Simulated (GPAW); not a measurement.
# Does GaFe7 (bcc Fe14Ga2) carry moments in GPAW?

Aim: find out whether GaFe7 (bcc Fe14Ga2) carries moments when they start parallel, and what they gain.

Calculated with GPAW 26.7.0; PBE; plane waves with GPAW's PAW setups, scalar-relativistic.

### Step 1. The structure

Symmetry: Im-3m, No. 229, cubic system. The conventional cell has a = 5.816 Å, b = 5.816 Å, c = 5.816 Å, α = 90.00°, β = 90.00°, γ = 90.00°. Nearest to Ga lie 8 Fe at 2.52 Å. Fe has 6 Fe at 2.52 Å and 2 Ga at 2.52 Å nearest. Nearest to Fe lie 8 Fe at 2.52 Å. ordered model alloy on an ideal lattice, lattice constant by linear interpolation, atoms not relaxed. Farther neighbours are not listed.

The cell is a made-up one and need not be a known phase.

### Step 2. Run 1 (ferro ++++++++++++++)

Parallel moments need no larger cell; this start tests for a ferromagnetic state only.

Input file order1.py:

```python
import json
import numpy as np
from ase import Atoms
from ase.parallel import paropen, parprint
from gpaw import GPAW

atoms = Atoms(['Ga', 'Fe', 'Fe', 'Fe', 'Fe', 'Fe', 'Fe', 'Fe', 'Fe', 'Fe', 'Fe', 'Fe', 'Fe', 'Fe', 'Ga', 'Fe'],
    cell=[[5.8155, 0.0, 0.0],
         [0.0, 5.8155, 0.0],
         [0.0, 0.0, 5.8155]],
    scaled_positions=[[0.0, 0.0, 0.0],
         [0.25, 0.25, 0.25],
         [0.0, 0.0, 0.5],
         [0.25, 0.25, 0.75],
         [0.0, 0.5, 0.0],
         [0.25, 0.75, 0.25],
         [0.0, 0.5, 0.5],
         [0.25, 0.75, 0.75],
         [0.5, 0.0, 0.0],
         [0.75, 0.25, 0.25],
         [0.5, 0.0, 0.5],
         [0.75, 0.25, 0.75],
         [0.5, 0.5, 0.0],
         [0.75, 0.75, 0.25],
         [0.5, 0.5, 0.5],
         [0.75, 0.75, 0.75]],
    pbc=True,
    magmoms=[0.0, 2.4, 2.4, 2.4, 2.4, 2.4, 2.4, 2.4, 2.4, 2.4, 2.4, 2.4, 2.4, 2.4, 0.0, 2.4])
atoms.calc = GPAW(mode={'name': 'pw', 'ecut': 450},
    xc='PBE',
    kpts={'size': (7, 7, 7), 'gamma': True},
    occupations={'name': 'fermi-dirac', 'width': 0.05},
    convergence={'density': 1e-05, 'energy': 1e-05},
    maxiter=200,
    mixer={'name': 'pulay', 'beta': 0.04, 'nmaxold': 8, 'weight': 100},
    symmetry={'tolerance': 1e-4},
    txt='order1.txt')
e = atoms.get_potential_energy(force_consistent=True)
res = {'free_energy': e, 'energy_sigma0': atoms.get_potential_energy(), 'fermi_energy': atoms.calc.get_fermi_level()}
res['moments'] = atoms.get_magnetic_moments().tolist()
res['total'] = atoms.get_magnetic_moment()
parprint('site moments (muB):', np.round(res['moments'], 3))
parprint(f"total moment: {res['total']:.3f} muB")
parprint(f'free energy: {e:.6f} eV')
atoms.calc.write('order1.gpw')
with paropen('results.json', 'w') as f:
    json.dump(res, f)
```

Run with:

```
> OMP_NUM_THREADS=1 mpirun -n 4 gpaw python order1.py > order1.log
```

Numbers of over 12 decimals in the logs are rounded to 6 here.

Log:

```text
site moments (muB): [-0.108  2.407  2.508  2.407  2.508  2.407  2.508  2.407  2.508  2.407
  2.508  2.407  2.508  2.407 -0.108  2.407]
total moment: 33.602 muB
free energy: -132.364571 eV

--- order1.txt ---
Input parameters:
  mode=PW(ecut=450),
  convergence={'density': 1e-05, 'energy': 1e-05},
  kpts=MonkhorstPack(size=(7, 7, 7), gamma=True),
  maxiter=200,
  mixer=Pulay(name='pulay', nmaxold=8, beta=0.04, weight=100, sigma=0.015, g_ss=None),
  occupations=Occupations(name='fermi-dirac', width=0.05),
  symmetry=Symmetry(tolerance=0.0001),
  xc=XC(name='PBE')

Diagonalizing LCAO Hamiltonian
Converting LCAO to pw mode
     .-------------.
    /|             |
   / |             |
  /  |  Fe     Fe  |
 *   |             |
 | FeFe   Ga Fe    |
 |   |  Fe     Fe  |
 Fe  .--Fe---------.
 |  /Fe      Fe   /
 | Fe     Fe     /
 |/             /
 Ga-----Fe-----*

Atoms  # Å, Bohr magnetons
|    | symbol |        x |        y |        z |    initial magnetic moments |
|----|--------|----------|----------|----------|-----------------------------|
|  0 |     Ga | 0.000000 | 0.000000 | 0.000000 | ( 0.0000,  0.0000,  0.0000) |
|  1 |     Fe | 1.453875 | 1.453875 | 1.453875 | ( 0.0000,  0.0000,  2.4000) |
|  2 |     Fe | 0.000000 | 0.000000 | 2.907750 | ( 0.0000,  0.0000,  2.4000) |
|  3 |     Fe | 1.453875 | 1.453875 | 4.361625 | ( 0.0000,  0.0000,  2.4000) |
|  4 |     Fe | 0.000000 | 2.907750 | 0.000000 | ( 0.0000,  0.0000,  2.4000) |
|  5 |     Fe | 1.453875 | 4.361625 | 1.453875 | ( 0.0000,  0.0000,  2.4000) |
|  6 |     Fe | 0.000000 | 2.907750 | 2.907750 | ( 0.0000,  0.0000,  2.4000) |
|  7 |     Fe | 1.453875 | 4.361625 | 4.361625 | ( 0.0000,  0.0000,  2.4000) |
|  8 |     Fe | 2.907750 | 0.000000 | 0.000000 | ( 0.0000,  0.0000,  2.4000) |
|  9 |     Fe | 4.361625 | 1.453875 | 1.453875 | ( 0.0000,  0.0000,  2.4000) |
| 10 |     Fe | 2.907750 | 0.000000 | 2.907750 | ( 0.0000,  0.0000,  2.4000) |
| 11 |     Fe | 4.361625 | 1.453875 | 4.361625 | ( 0.0000,  0.0000,  2.4000) |
| 12 |     Fe | 2.907750 | 2.907750 | 0.000000 | ( 0.0000,  0.0000,  2.4000) |
| 13 |     Fe | 4.361625 | 4.361625 | 1.453875 | ( 0.0000,  0.0000,  2.4000) |
| 14 |     Ga | 2.907750 | 2.907750 | 2.907750 | ( 0.0000,  0.0000,  0.0000) |
| 15 |     Fe | 4.361625 | 4.361625 | 4.361625 | ( 0.0000,  0.0000,  2.4000) |

Unit cell  # Å
| periodic |        x |        y |        z |  lengths |    angles |
|----------|----------|----------|----------|----------|-----------|
|      yes | 5.815500 | 0.000000 | 0.000000 | 5.815500 | 90.000000 |
|      yes | 0.000000 | 5.815500 | 0.000000 | 5.815500 | 90.000000 |
|      yes | 0.000000 | 0.000000 | 5.815500 | 5.815500 | 90.000000 |

Number of symmetries: 48

BZ-sampling:
  Number of BZ points: 343
  Number of IBZ points: 20

  Monkhorst-Pack size: [7, 7, 7]
  Monkhorst-Pack shift: [0, 0, 0]

K-points  # in reciprocal-cell coordinates
|     |                                coordinates |     weight |
|-----|--------------------------------------------|------------|
|   0 | (  0.00000000,   0.00000000,   0.00000000) | 0.00291545 |
|   1 | (  0.14285714,   0.00000000,   0.00000000) | 0.01749271 |
|   2 | (  0.14285714,   0.14285714,   0.00000000) | 0.03498542 |
|   3 | (  0.14285714,   0.14285714,   0.14285714) | 0.02332362 |
|   4 | (  0.28571429,   0.00000000,   0.00000000) | 0.01749271 |
|   5 | (  0.28571429,   0.14285714,   0.00000000) | 0.06997085 |
|   6 | (  0.28571429,   0.14285714,   0.14285714) | 0.06997085 |
|   7 | (  0.28571429,   0.28571429,   0.00000000) | 0.03498542 |
|   8 | (  0.28571429,   0.28571429,   0.14285714) | 0.06997085 |
|   9 | (  0.28571429,   0.28571429,   0.28571429) | 0.02332362 |
| ... |                                            |            |
|  19 | (  0.42857143,   0.42857143,   0.42857143) | 0.02332362 |

Plane wave coefficients: 4337
Cutoff: 450.000000 eV

Spin-components: 2 (collinear spins)
Bands:           95
Projectors:      94
Spin-degeneracy: 1
Datatype:        complex128

Parallelization:
  kpt:    4
  domain: 1
  band:   1

Density:
  Valence electrons: 118.0
  Components: 2
  Grid points: [30 30 30]
  Charge: 0.0  # |e|

Potential:
  Grid points: [30 30 30]

species:
  Ga:
    name:    Gallium
    Z:       31.0
    valence: 3
    core:    28
    charge:  0.0  # [|e|]
    compensation charges:
      type: gauss
      rc: 0.37  # [Å]
      lmax: 2
    cutoffs:
      filter: 2.06  # [Å]
      core: 4.17  # [Å]
    projectors
    | kind |    occ | energy [eV] | rcut [Å] |
    |------|--------|-------------|----------|
    |   4s |  2.000 |      -8.945 |    1.164 |
    |   4p |  1.000 |      -2.580 |    1.164 |
    |    s |        |      18.266 |    1.164 |
    |    p |        |      24.631 |    1.164 |
    |    d |        |       0.000 |    1.164 |

    Using partial waves for Ga as LCAO basis

  Fe:
    name:    Iron
    Z:       26.0
    valence: 8
    core:    18
    charge:  0.0  # [|e|]
    compensation charges:
      type: gauss
      rc: 0.33  # [Å]
      lmax: 2
    cutoffs:
      filter: 2.06  # [Å]
      core: 2.67  # [Å]
    projectors
    | kind |    occ | energy [eV] | rcut [Å] |
    |------|--------|-------------|----------|
    |   4s |  2.000 |      -5.291 |    1.164 |
    |   4p |  0.000 |      -1.326 |    1.058 |
    |   3d |  6.000 |      -7.505 |    1.058 |
    |    s |        |      21.920 |    1.164 |
    |    p |        |      25.885 |    1.058 |
    |    d |        |      19.706 |    1.058 |

    Using partial waves for Fe as LCAO basis

Reference energy: -590441.707457  # eV

eigensolver:
  PPCG
  Converge bands: occupied
  niter=2

density mixing:
  Pulay-Mixer
  Linear mixing parameters: 0.04
  Old densities: 8
  Fourier metric: weight=100, sigma=0.015

occupation numbers:
  Fermi-Dirac:
    width: 0.0500  # eV

poisson solver:
  ecut: 3600.000000  # eV

xc functional:
  name: PBE with 2 nearest neighbor stencil

convergence criteria:
- Maximum integral of absolute [dens]ity change: 1e-05 electrons / valence electron
- Maximum [total energy] change in last 3 cyles: 1e-05 eV / valence electron
- Maximum integral of absolute [eigenst]ate change: 4e-08 eV^2 / valence electron
maximum number of iterations: 200

SCF iterations
|iter     |      energy | eigst |  dens |  magmom |
|---------|-------------|-------|-------|---------|
|iter:   1|       0s | -130.916581 | +0.41 |       | +33.6667|
|iter:   2|       9s | -131.089215 | -1.19 | -1.05 | +33.6388|
|iter:   3|      18s | -131.072201 | -2.07 | -1.07 | +33.5991|
|iter:   4|      27s | -131.247253 | -1.67 | -1.09 | +33.3865|
|iter:   5|      36s | -131.475442 | -2.45 | -1.24 | +33.3380|
|iter:   6|      45s | -131.751217 | -2.70 | -1.30 | +33.2836|
|iter:   7|      53s | -132.320801 | -1.95 | -1.39 | +33.2489|
|iter:   8|      63s | -132.296668 | -2.38 | -1.60 | +33.2190|
|iter:   9|      71s | -132.305320 | -3.36 | -2.04 | +33.2217|
|iter:  10|      82s | -132.322373 | -3.27 | -2.13 | +33.4090|
|iter:  11|      89s | -132.320444 | -3.90 | -2.38 | +33.4325|
|iter:  12|      99s | -132.320777 | -5.00 | -2.77 | +33.4532|
|iter:  13|     107s | -132.321947 | -4.69 | -2.87 | +33.5329|
|iter:  14|     114s | -132.322187 | -5.57 | -3.08 | +33.5542|
|iter:  15|     122s | -132.322196c| -6.38 | -3.34 | +33.5548|
|iter:  16|     129s | -132.322316c| -6.36 | -3.35 | +33.5707|
|iter:  17|     136s | -132.322453c| -6.11 | -3.51 | +33.5919|
|iter:  18|     140s | -132.322453c| -7.61c| -3.89 | +33.5920|
|iter:  19|     147s | -132.322436c| -7.56c| -3.91 | +33.5894|
|iter:  20|     155s | -132.322440c| -7.62c| -3.94 | +33.5898|
|iter:  21|     162s | -132.322452c| -7.63c| -3.90 | +33.5920|
|iter:  22|     169s | -132.322499c| -7.08 | -4.03 | +33.6015|
|iter:  23|     173s | -132.322501c| -8.10c| -4.73 | +33.6018|
|iter:  24|     177s | -132.322501c| -8.35c| -4.81 | +33.6019|
|iter:  25|     180s | -132.322501c| -8.47c| -4.82 | +33.6017|
|iter:  26|     184s | -132.322501c| -8.66c| -4.84 | +33.6019|
|iter:  27|     188s | -132.322502c| -8.74c| -4.88 | +33.6022|
|iter:  28|     192s | -132.322502c| -9.03c| -4.92 | +33.6022|
|iter:  29|     196s | -132.322502c| -8.57c| -4.99 | +33.6020|
|iter:  30|     200s | -132.322502c| -8.81c| -5.04c| +33.6019|

Converged in 30 steps
Energy contributions relative to reference atoms: (reference = -590441.707457)

Energy contributions:
  Kinetic:         141.165230
  Coulomb:        -117.112336
  Zero:              2.134899
  External:          0.000000
  Xc:             -158.468226
  Entropy:          -0.084137
  Spinorbit:         0.000000
  ----------------------------
  Free energy:    -132.364571
  Extrapolated:   -132.322502

dipole moment: (-57.470617, -57.470617, -57.470617)  # |e|*Ang

Total magnetic moment: (0.000000, 0.000000, 33.601946)

Local magnetic moments
|        x |        y |         z |
|----------|----------|-----------|
| 0.000000 | 0.000000 | -0.107557 |  # Ga   0
| 0.000000 | 0.000000 |  2.407383 |  # Fe   1
| 0.000000 | 0.000000 |  2.508099 |  # Fe   2
| 0.000000 | 0.000000 |  2.407383 |  # Fe   3
| 0.000000 | 0.000000 |  2.508099 |  # Fe   4
| 0.000000 | 0.000000 |  2.407383 |  # Fe   5
| 0.000000 | 0.000000 |  2.508099 |  # Fe   6
| 0.000000 | 0.000000 |  2.407383 |  # Fe   7
| 0.000000 | 0.000000 |  2.508099 |  # Fe   8
| 0.000000 | 0.000000 |  2.407383 |  # Fe   9
| 0.000000 | 0.000000 |  2.508099 |  # Fe  10
| 0.000000 | 0.000000 |  2.407383 |  # Fe  11
| 0.000000 | 0.000000 |  2.508099 |  # Fe  12
| 0.000000 | 0.000000 |  2.407383 |  # Fe  13
| 0.000000 | 0.000000 | -0.107557 |  # Ga  14
| 0.000000 | 0.000000 |  2.407383 |  # Fe  15

Fermi level: 9.434
Eigenvalues  # (at kpt = [0.000, 0.000, 0.000])
| band index |      eig [eV] | occ [0-1] |      eig [eV] | occ [0-1] |
|------------|---------------|-----------|---------------|-----------|
|          0 |        -0.194 |     1.000 |        -0.109 |     1.000 |
|        ... |               |           |               |           |
|         49 |         7.908 |     1.000 |         9.956 |     0.000 |
|         50 |         7.947 |     1.000 |         9.956 |     0.000 |
|         51 |         7.947 |     1.000 |        10.166 |     0.000 |
|         52 |         7.947 |     1.000 |        10.166 |     0.000 |
|         53 |         8.107 |     1.000 |        10.166 |     0.000 |
|         54 |         8.107 |     1.000 |        10.298 |     0.000 |
|         55 |         8.148 |     1.000 |        10.298 |     0.000 |
|         56 |         8.148 |     1.000 |        10.446 |     0.000 |
|         57 |         8.261 |     1.000 |        10.878 |     0.000 |
|         58 |         8.261 |     1.000 |        11.006 |     0.000 |
|         59 |         8.284 |     1.000 |        11.006 |     0.000 |
|         60 |         8.319 |     1.000 |        11.006 |     0.000 |
|         61 |         8.319 |     1.000 |        11.089 |     0.000 |
|         62 |         8.319 |     1.000 |        11.089 |     0.000 |
|         63 |         8.353 |     1.000 |        11.117 |     0.000 |
|         64 |         8.353 |     1.000 |        11.117 |     0.000 |
|        ... |               |           |               |           |
|         94 |        16.227 |     0.000 |        17.150 |     0.000 |

No gap
No difference between direct/indirect transitions
```

The job ended after 3.8 min (4 MPI ranks of Intel Xeon Platinum 8488C (Sapphire Rapids), shared host; peak memory 1.3 GiB; 15 min of CPU time).

Spin moment in the augmentation sphere by atom:

```tsv
atom	spin moment in the augmentation sphere (μB)
Ga1	-0.11
Fe2	2.41
Fe3	2.51
Fe4	2.41
Fe5	2.51
Fe6	2.41
Fe7	2.51
Fe8	2.41
Fe9	2.51
Fe10	2.41
Fe11	2.51
Fe12	2.41
Fe13	2.51
Fe14	2.41
Ga15	-0.11
Fe16	2.41
```

Read from the output:

- magnetization: 33.60 μB
- final state: ferromagnetic

After 30 cycles the largest moment stands at 2.51 μB.

(Part 1 of 2 ends here.)

[Logs and program files are shortened in this print: banners, set-up blocks, solver, clock and traceback lines can be left out without a mark of their own.]

[Logs are printed without paths, hosts, clocks, repeated set-up lines and the standing remarks that a program may print on its own settings, such as how far it seeks lower states.]

[Hosts, paths, dates, database ids (printed as entryN), source tags and the programs' standing remarks are cut or masked in the printed files.]

[Where a cell is said to come from a database of computed structures, the database is the Materials Project.]
